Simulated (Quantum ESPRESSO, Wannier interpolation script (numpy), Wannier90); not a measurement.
# 1T MoClI monolayer: anomalous Hall and Nernst conductivities from Wannier functions, part 2 of 3

How large a transverse current does the Berry curvature of 1T MoClI monolayer drive, and how does it follow the filling?

Quantum ESPRESSO and Wannier90; PBE with U = 1 eV on Mo, plane waves, spinors with spin–orbit coupling; Wannier interpolation.

So far. Step 3 (Relaxation): Over 13 geometries the lattice constant goes from 3.765 to 3.811 Å and the thickness between the outer atoms from 3.11 to 3.05 Å; the total force ends at 0.0085 eV/Å. Step 4 (The state with spin–orbit coupling): The run ends ferromagnetic, in the typed pattern.

## (8) Wannier90

Level of this step: PBE+U plane-wave DFT on spinors with spin-orbit coupling, PseudoDojo norm-conserving fully relativistic potentials; Wannier functions (Wannier90).

The subspace is chosen for smoothness across the zone with the frozen states kept; with no localisation steps the functions are the projections of the trial orbitals on that subspace.

File w.win:

```
num_wann = 28
num_bands = 94
exclude_bands = 1-8
dis_win_max = 18.13
dis_froz_max = 3.43
dis_num_iter = 100
dis_conv_tol = 1e-7
dis_mix_ratio = 0.8
num_iter = 0
conv_tol = 1e-6
conv_window = 4
num_print_cycles = 50
guiding_centres = true
spinors = true
spn_formatted = true
write_u_matrices = true
begin projections
f=-0.000000,-0.000000,0.507214:s;d
f=0.333333,0.666667,0.590888:s;p
f=0.666667,0.333333,0.401898:s;p
end projections
begin unit_cell_cart
ang
 3.81071414 0.00000000 0.00000000
 -1.90535707 3.30017525 0.00000000
 0.00000000 0.00000000 16.13000000
end unit_cell_cart
begin atoms_frac
Mo -0.00000000 -0.00000000 0.50721366
Cl 0.33333333 0.66666667 0.59088819
I 0.66666667 0.33333333 0.40189815
end atoms_frac
mp_grid = 4 4 1
begin kpoints
 0.0000000000 0.0000000000 0.0000000000
 0.0000000000 0.2500000000 0.0000000000
 0.0000000000 0.5000000000 0.0000000000
 ... (the rest of the uniform mesh)
end kpoints
```

Launch:

```console
OMP_NUM_THREADS=1 mpirun -n 4 wannier90.x w > wannier90.out
```

The program printed:

```text
[excerpt: banners, tables of k-points and intermediate centres left out]
                                    SYSTEM
                                    ------
                              Lattice Vectors (Ang)
                    a_1     3.810714   0.000000   0.000000
                    a_2    -1.905357   3.300175   0.000000
                    a_3     0.000000   0.000000  16.130000
                   Unit Cell Volume:     202.85128  (Ang^3)
                        Reciprocal-Space Vectors (Ang^-1)
                    b_1     1.648821   0.951947  -0.000000
                    b_2     0.000000   1.903894   0.000000
                    b_3     0.000000  -0.000000   0.389534
 *----------------------------------------------------------------------------*
 |   Site       Fractional Coordinate          Cartesian Coordinate (Ang)     |
 +----------------------------------------------------------------------------+
 | mo   1   0.00000   0.00000   0.50721   |    0.00000   0.00000   8.18136    |
 | cl   1   0.33333   0.66667   0.59089   |   -0.00000   2.20012   9.53103    |
 | i    1   0.66667   0.33333   0.40190   |    1.90536   1.10006   6.48262    |
 *----------------------------------------------------------------------------*
                                ------------
[... cut ...]
  WF centre and spread   10  ( -0.000000, -0.007122,  8.150249 )     1.61623598
  WF centre and spread   11  (  0.000000,  0.015684,  8.159007 )     1.41954766
  WF centre and spread   12  (  0.000000,  0.007129,  8.150250 )     1.61623027
  WF centre and spread   13  ( -0.000017,  2.200127,  9.518742 )     0.88029332
  WF centre and spread   14  ( -0.000017,  2.200127,  9.515413 )     0.89563415
  WF centre and spread   15  ( -0.000000,  2.200117,  9.506601 )     1.37293123
  WF centre and spread   16  ( -0.000000,  2.200117,  9.517956 )     1.28442918
  WF centre and spread   17  (  0.000017,  2.233607,  9.475814 )     1.44003371
  WF centre and spread   18  (  0.000017,  2.233084,  9.478809 )     1.41061723
  WF centre and spread   19  ( -0.000000,  2.165376,  9.475813 )     1.44006269
  WF centre and spread   20  ( -0.000001,  2.166018,  9.478809 )     1.41063922
  WF centre and spread   21  (  1.905374,  1.100048,  6.489078 )     1.28850810
  WF centre and spread   22  (  1.905374,  1.100048,  6.484852 )     1.20921566
  WF centre and spread   23  (  1.905358,  1.100058,  6.478746 )     2.25322247
  WF centre and spread   24  (  1.905358,  1.100058,  6.530477 )     2.06881602
  WF centre and spread   25  (  1.905341,  1.191936,  6.420237 )     1.86319024
  WF centre and spread   26  (  1.905344,  1.210158,  6.437086 )     1.83652451
  WF centre and spread   27  (  1.905359,  1.004056,  6.420240 )     1.86335029
  WF centre and spread   28  (  1.905359,  0.985334,  6.437086 )     1.83673147
  Sum of centres and spreads ( 15.242847, 26.389696,223.358742 )    45.35389832
         Spreads (Ang^2)       Omega I      =    33.759101009
        ================       Omega D      =     0.124237883
                               Omega OD     =    11.470559443
    Final Spread (Ang^2)       Omega Total  =    45.353898335
 Writing checkpoint file w.chk... done
 *---------------------------------------------------------------------------*
 |                               PLOTTING                                    |
 *---------------------------------------------------------------------------*
 *===========================================================================*
 *===========================================================================*
 All done: wannier90 exiting
```

Wannier90's subspace iteration was stopped at its cap, which is common practice; the check of the interpolation is the first test of the model.

Numbers from this step:

```
gauge-invariant spread : 33.76 Å²
diagonal spread        : 0.1242 Å²
off-diagonal spread    : 11.47 Å²
total spread           : 45.35 Å²
```

## (9) Check of the interpolation

Before any sum the model is held against the path.

File w.win:

```
(the same file with)
geninterp = true
```

Launch:

```console
OMP_NUM_THREADS=1 postw90.x w > geninterp.out
```

The program printed:

```text
[excerpt: banners, tables of k-points and intermediate centres left out]
                                    SYSTEM
                                    ------
                              Lattice Vectors (Ang)
                    a_1     3.810714   0.000000   0.000000
                    a_2    -1.905357   3.300175   0.000000
                    a_3     0.000000   0.000000  16.130000
                   Unit Cell Volume:     202.85128  (Ang^3)
                        Reciprocal-Space Vectors (Ang^-1)
                    b_1     1.648821   0.951947  -0.000000
                    b_2     0.000000   1.903894   0.000000
                    b_3     0.000000  -0.000000   0.389534
 *----------------------------------------------------------------------------*
 |   Site       Fractional Coordinate          Cartesian Coordinate (Ang)     |
 +----------------------------------------------------------------------------+
 | mo   1   0.00000   0.00000   0.50721   |    0.00000   0.00000   8.18136    |
 | cl   1   0.33333   0.66667   0.59089   |   -0.00000   2.20012   9.53103    |
 | i    1   0.66667   0.33333   0.40190   |    1.90536   1.10006   6.48262    |
 *----------------------------------------------------------------------------*
 *-------------------------------- POSTW90 -----------------------------------*
 |  Number of Wannier Functions               :                28             |
 |  Number of electrons per state             :                 1             |
 |  Scissor shift applied to conduction bands :             0.000             |
 |  Number of valence bands                   :       not defined             |
 |  Fermi energy (eV)                         :             0.000             |
 |  Output verbosity (1=low, 5=high)          :                 1             |
[... cut ...]
 *----------------------------------------------------------------------------*
 *----------------------------------------------------------------------------*
 *------------------------Generic Band Interpolation--------------------------*
 |  Compute Properties at given k-points      :                 T             |
 |  Calculate band gradients                  :                 F             |
 |  Write data into a single file             :                 T             |
 *----------------------------------------------------------------------------*
 *---------------------------------- K-MESH ----------------------------------*
 +----------------------------------------------------------------------------+
 |                    Distance to Nearest-Neighbour Shells                    |
 |                    ------------------------------------                    |
 |          Shell             Distance (Ang^-1)          Multiplicity         |
 |          -----             -----------------          ------------         |
 +----------------------------------------------------------------------------+
 | The b-vectors are chosen automatically                                     |
 | The following shells are used:                       1,  2                 |
 +----------------------------------------------------------------------------+
 |                        Shell   # Nearest-Neighbours                        |
 |                        -----   --------------------                        |
 |                          1               2                                 |
 |                          2               6                                 |
 +----------------------------------------------------------------------------+
 | Completeness relation is fully satisfied [Eq. (B1), PRB 56, 12847 (1997)]  |
 +----------------------------------------------------------------------------+
 |                  b_k Vectors (Ang^-1) and Weights (Ang^2)                  |
 |                  ----------------------------------------                  |
 |            No.         b_k(x)      b_k(y)      b_k(z)        w_b           |
 |            ---        --------------------------------     --------        |
 +----------------------------------------------------------------------------+
 |                           b_k Directions (Ang^-1)                          |
 |                           -----------------------                          |
 |            No.           x           y           z                         |
 |            ---        --------------------------------                     |
 +----------------------------------------------------------------------------+
 Reading restart information from file w.chk :
 written on   at 23:32:56 ... done
 *---------------------------------------------------------------------------*
 |                      Generic Band Interpolation routines                  |
 *---------------------------------------------------------------------------*
 |                                All done.                                  |
 *---------------------------------------------------------------------------*
 *===========================================================================*
 *===========================================================================*
 All done: postw90 exiting
```

Wannier model against the run's bands. The electronic bands at the labelled points (eV, zero at the Fermi level; # counts the bands kept):

```tsv
point	#11	#12	#13	#14	#15	#16	#17	#18
Γ	-2.08	-2.04	-1.72	-0.43	-0.34	0.24	1.06	1.29
halfway	-2.25	-1.40	-1.17	-0.57	0.46	0.66	0.77	1.11
M	-2.49	-1.25	-1.09	-0.86	0.95	1.20	1.32	1.66
halfway	-2.01	-1.27	-1.18	-0.28	0.80	0.86	1.09	1.51
K	-1.79	-1.38	-1.18	0.33	0.57	0.65	0.75	1.47
halfway	-1.99	-1.55	-1.03	-0.18	0.23	0.75	0.94	1.09
Γ	-2.08	-2.04	-1.72	-0.43	-0.34	0.24	1.06	1.29
```

The same for DFT:

```tsv
point	#11	#12	#13	#14	#15	#16	#17	#18
Γ	-2.08	-2.04	-1.72	-0.43	-0.34	0.24	1.06	1.29
M	-2.49	-1.25	-1.09	-0.86	0.95	1.20	1.32	1.66
K	-1.74	-1.36	-1.14	0.32	0.57	0.67	0.78	1.45
Γ	-2.08	-2.04	-1.72	-0.43	-0.34	0.24	1.06	1.29
```

Numbers from this step:

```
miss along the path near the Fermi energy, r.m.s.  : 0.0207 eV
miss along the path near the Fermi energy, largest : 0.0838 eV
```

[end of part 2 of 3]

[Logs and program files are shortened in this print: banners, set-up blocks, solver, clock and traceback lines can be left out without a mark of their own.]

[Logs are printed without paths, hosts, clocks, repeated set-up lines and the standing remarks that a program may print on its own settings, such as how far it seeks lower states.]

[Hosts, paths, dates, database ids (printed as entryN), source tags and the programs' standing remarks are cut or masked in the printed files.]

[Where a cell is said to come from a database of computed structures, the database is the Materials Project.]

[Lattice constants of own cells that a recipe calls measured were typed without a cited source.]

[This study's Quantum ESPRESSO runs used version 7.5.]
